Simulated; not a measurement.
# Simulated STM of Ir(110)-(3x1)-Au, longbridge site, part 2 of 2

Wanted: filled- and empty-state images of Ir(110)-(3x1)-Au, longbridge site.

Plane-wave DFT, PBE-D3(BJ), built-in PAW (the session's first sound run).

So far, work function, upper face (eV): step 2 (relaxing the slab) 4.88.

## Step 3: Images and spectra (continued)

Band density in the cb plane at fractional x = 0.500, with atoms of Ir and Au within 0.2 Å of it.

Ten steps, logarithmic in the rise over the least value, from '0' (0.00 Å⁻³) to '9' (0.34 Å⁻³), each cell a mean:
```
11222223454311344432113565553210000000000000
01122346777523567764212344443100000000000000
01112468888734788896410233322100000000000000
00112479889834898997420112211000000000000000
00112368888734788886421111100000000000000000
01112246766522566654321110000000000000000000
01122123443211234432222110000000000000000000
01122113443211233332222110000000000000000000
01111235666422466654221100000000000000000000
00111358888633687886321100000000000000000000
00011369889844798897421000000000000000000000
00111368889743788886421000000000000000000000
01111246777532577775321100000000000000000000
01122224554311345543222110000000000000000000
01122112333211233322222110000000000000000000
01122234555312355543221110000000000000000000
01112357877623677775321110000000000000000000
00112468889734898897421011110000000000000000
00112469889734898997420122221100000000000000
01122357888633677876311344432100000000000000
11222235665422456543202455443210000000000000
11222222343211233321014676554210000000000000
```
Columns run along c (16.0 Å, from fractional 0.27 to 0.93 of the cell), rows up along b (8.1 Å). Atoms in or near the plane, at fractional coordinates: Ir at (0.40, 0.17), Ir at (0.40, 0.50), Ir at (0.40, 0.83), Ir at (0.51, 0.17), Ir at (0.52, 0.50), Ir at (0.51, 0.83), Au at (0.64, 0.00).

Band density in the cb plane at fractional x = 0.500, with atoms of Ir and Au within 0.2 Å of it.

Ten steps, logarithmic in the rise over the least value, from '0' (0.00 Å⁻³) to '9' (0.54 Å⁻³), each cell a mean:
```
11222224554322345432114676553210000000000000
01122346787533677765212466543100000000000000
01122468888734898897421344432100000000000000
01122479889835899997421122221000000000000000
01122468888734798886421111110000000000000000
01122346776523567764322110000000000000000000
01222223454311344433322110000000000000000000
01222223444311344432222110000000000000000000
01122246776522466664322100000000000000000000
01112368888743688886421100000000000000000000
00112479989844898897531100000000000000000000
00112468889744798897421100000000000000000000
01122357887633577775322100000000000000000000
01122234555322355543322110000000000000000000
01222223443211234332222110000000000000000000
01122234665422456554322110000000000000000000
01122357888633687876421111100000000000000000
01122468889735898997421112211000000000000000
01122478889745898997421233321100000000000000
01122357888634788886312455542100000000000000
11222235666422466653213566543210000000000000
11222223443211344321014677553210000000000000
```
Columns run along c (16.0 Å, from fractional 0.27 to 0.93 of the cell), rows up along b (8.1 Å). Atoms in or near the plane, at fractional coordinates: Ir at (0.40, 0.17), Ir at (0.40, 0.50), Ir at (0.40, 0.83), Ir at (0.51, 0.17), Ir at (0.52, 0.50), Ir at (0.51, 0.83), Au at (0.64, 0.00).

By hand: a state at energy E under a flat barrier decays with κ = 0.512 √(barrier in eV) Å⁻¹. For the window at +0.1 V the mean barrier is 4.89 − (+0.05) = 4.84 eV, so κ = 1.13 Å⁻¹ for states at the zone centre; the fit gives 1.25 Å⁻¹. It is larger, as for states with momentum along the surface, which decay faster.

Over the biases and setpoints the corrugation runs from 0.99 to 1.9 Å.

## Step 4: The same run with other settings

A run with a changed input: it repeats the earlier run that gave the images with kpoints.mp_grid.grid from [16, 8, 1] to [4, 2, 1]; its output block differs too.

File input.yaml:

```yaml
crystal:
  lattice:
    - [3.84, 0.0, 0.0]
    - [0.0, 8.1458701193, 0.0]
    - [0.0, 0.0, 24.5026360633]
  atoms:
    - { symbol: Ir, position: [0.0, 0.0, 0.3469014508] }
    - { symbol: Ir, position: [0.0, 0.33333333, 0.3469014508] }
    - { symbol: Ir, position: [0.0, 0.66666667, 0.3469014508] }
    - { symbol: Ir, position: [0.5, 0.16666667, 0.4023095717] }
    - { symbol: Ir, position: [0.5, 0.5, 0.4023095717] }
    - { symbol: Ir, position: [0.5, 0.83333333, 0.4023095717] }
    - { symbol: Ir, position: [0.0, 0.0, 0.455235158] }
    - { symbol: Ir, position: [0.0, 0.333363764, 0.455023848] }
    - { symbol: Ir, position: [0.0, 0.666636236, 0.455023848] }
    - { symbol: Ir, position: [0.5, 0.1670539491, 0.5144853071] }
    - { symbol: Ir, position: [0.5, 0.5, 0.516812578] }
    - { symbol: Ir, position: [0.5, 0.8329460509, 0.5144853071] }
    - { symbol: Ir, position: [0.0, 0.0, 0.564759536] }
    - { symbol: Ir, position: [0.0, 0.3338942271, 0.562659131] }
    - { symbol: Ir, position: [0.0, 0.6661057729, 0.562659131] }
    - { symbol: Au, position: [0.5, 0.0, 0.6377849178] }
kpoints:
  mp_grid: { grid: [4, 2, 1] }
hamiltonian:
  xc: pbe
  dispersion: d3bj
scf:
  occupations: { method: fermi_dirac, width: 0.05 }
  convergence: { dr2_threshold: 1.0e-09 }
  n_extra_bands: 31
efield:
  axis: 3
  dipole_correction: true
  ramp_position: 0.97
  ramp_width: 0.06
output:
  band_densities: [{ e_range: [-0.5, 0] }, { e_range: [0, 0.5] }]
  write_potential: true
  write_density: true
  volumetric_format: npy
```

Run with:

```sh
$ dft run input.yaml --threads 4 --pin off --max-ram 6144MiB --backend cpu --events-out ev --progress --plain --runs-dir out
```

Elapsed: 18 s, on 4 threads of Intel Xeon Platinum 8488C (Sapphire Rapids), shared host; peak memory 2.4 GiB.

```tsv
quantity	this run	earlier run	difference
work function, upper face (eV)	4.848	4.890	-0.042
work function, lower face (eV)	4.974	4.990	-0.016
dipole along the normal (e·Å)	0.02169	0.01723	0.0045
decay constant at -0.5 V (Å⁻¹)	1.211	1.210	5.1e-4
corrugation at -0.5 V, setpoint from 3 Å (Å)	1.890	1.941	-0.051
decay constant at +0.5 V (Å⁻¹)	1.187	1.199	-0.013
corrugation at +0.5 V, setpoint from 3 Å (Å)	1.491	1.611	-0.12
```

What moves beyond 0.01 in its unit (for the dipole 0.5 % and 5e-5 e·Å, for corrugations under 0.1 Å a tenth of their size): dipole along the normal (+0.00446 e·Å), corrugation at +0.5 V, setpoint from 3 Å (-0.12 Å), corrugation at -0.5 V, setpoint from 3 Å (-0.0508 Å), work function, upper face (-0.0422 eV) and work function, lower face (-0.0164 eV), among others.

The change shows in the results, which are not taken further.

## Step 5: A changed input

This step: plane-wave DFT, PBE-D3(BJ), built-in PAW; Tersoff-Hamann images, but for the change named below.

Another changed input: it repeats the earlier run that gave the images with magnetization to spin_polarized: true and kpoints.mp_grid.grid from [16, 8, 1] to [20, 10, 1]; its output block differs too.

input.yaml, the sections that differ from step 4:

```yaml
crystal:
  lattice:
    - [3.84, 0.0, 0.0]
    - [0.0, 8.1458701193, 0.0]
    - [0.0, 0.0, 24.5026360633]
  atoms:
    - { symbol: Ir, position: [0.0, 0.0, 0.3469014508], spin: 3.0 }
    - { symbol: Ir, position: [0.0, 0.33333333, 0.3469014508], spin: 2.0 }
    - { symbol: Ir, position: [0.0, 0.66666667, 0.3469014508], spin: 3.0 }
    - { symbol: Ir, position: [0.5, 0.16666667, 0.4023095717], spin: 3.0 }
    - { symbol: Ir, position: [0.5, 0.5, 0.4023095717], spin: 2.0 }
    - { symbol: Ir, position: [0.5, 0.83333333, 0.4023095717], spin: 3.0 }
    - { symbol: Ir, position: [0.0, 0.0, 0.455235158], spin: 1.0 }
    - { symbol: Ir, position: [0.0, 0.333363764, 0.455023848], spin: 1.0 }
    - { symbol: Ir, position: [0.0, 0.666636236, 0.455023848], spin: 3.0 }
    - { symbol: Ir, position: [0.5, 0.1670539491, 0.5144853071], spin: 2.0 }
    - { symbol: Ir, position: [0.5, 0.5, 0.516812578], spin: 2.0 }
    - { symbol: Ir, position: [0.5, 0.8329460509, 0.5144853071], spin: 2.0 }
    - { symbol: Ir, position: [0.0, 0.0, 0.564759536], spin: 2.0 }
    - { symbol: Ir, position: [0.0, 0.3338942271, 0.562659131], spin: 1.0 }
    - { symbol: Ir, position: [0.0, 0.6661057729, 0.562659131], spin: 1.0 }
    - { symbol: Au, position: [0.5, 0.0, 0.6377849178], spin: 1.0 }
kpoints:
  mp_grid: { grid: [20, 10, 1] }
magnetization:
  spin_polarized: true
# hamiltonian, scf, efield, output: as in step 4
```

The job ended after 1.1 s (4 threads; peak memory 0.31 GiB).

The input was rejected at the start.

## Step 6: Summary of results

```
work function                                                       : 4.89 eV
filled states, sample bias -0.1 V, setpoint the mean density at 3 Å : corrugation 1.5 Å, highest over Ir
filled states, sample bias -0.1 V, setpoint the mean density at 5 Å : corrugation 1.0 Å, highest over Ir
filled states, sample bias -0.5 V, setpoint the mean density at 3 Å : corrugation 1.9 Å, highest over Au
filled states, sample bias -0.5 V, setpoint the mean density at 5 Å : corrugation 1.3 Å, highest over Au
filled states, sample bias -1 V, setpoint the mean density at 3 Å   : corrugation 1.9 Å, highest over Au
filled states, sample bias -1 V, setpoint the mean density at 5 Å   : corrugation 1.2 Å, highest over Au
empty states, sample bias +0.1 V, setpoint the mean density at 3 Å  : corrugation 1.5 Å, highest over Ir
empty states, sample bias +0.1 V, setpoint the mean density at 5 Å  : corrugation 0.99 Å, highest over Ir
empty states, sample bias +0.5 V, setpoint the mean density at 3 Å  : corrugation 1.6 Å, highest over Au
empty states, sample bias +0.5 V, setpoint the mean density at 5 Å  : corrugation 1.2 Å, highest over Ir
empty states, sample bias +1 V, setpoint the mean density at 3 Å    : corrugation 1.6 Å, highest over Au
empty states, sample bias +1 V, setpoint the mean density at 5 Å    : corrugation 1.3 Å, highest over Au
```

In words: The bright spots lie over Ir or, by bias and height, over Au in the filled states and over Ir or, by bias and height, over Au in the empty states, with corrugations from 0.99 to 1.9 Å. Between 3 and 5 Å the density falls as exp(−2κz) with κ from 1.16 to 1.25 Å⁻¹, so the current drops by a factor of 10 to 12 per ångström. Windows of 0.1 eV or less hold few states of the mesh, so their images are sensitive to sampling. The Tersoff-Hamann model takes an s-wave tip and leaves out forces between tip and sample. The in-plane cell was held at the value typed in, not relaxed. Spin-orbit coupling is left out, which matters for the bands of elements this heavy.

[Logs are printed without paths, hosts, clocks, repeated set-up lines and the standing remarks that a program may print on its own settings, such as how far it seeks lower states.]

[Hosts, paths, dates, database ids (printed as entryN), source tags and the programs' standing remarks are cut or masked in the printed files.]
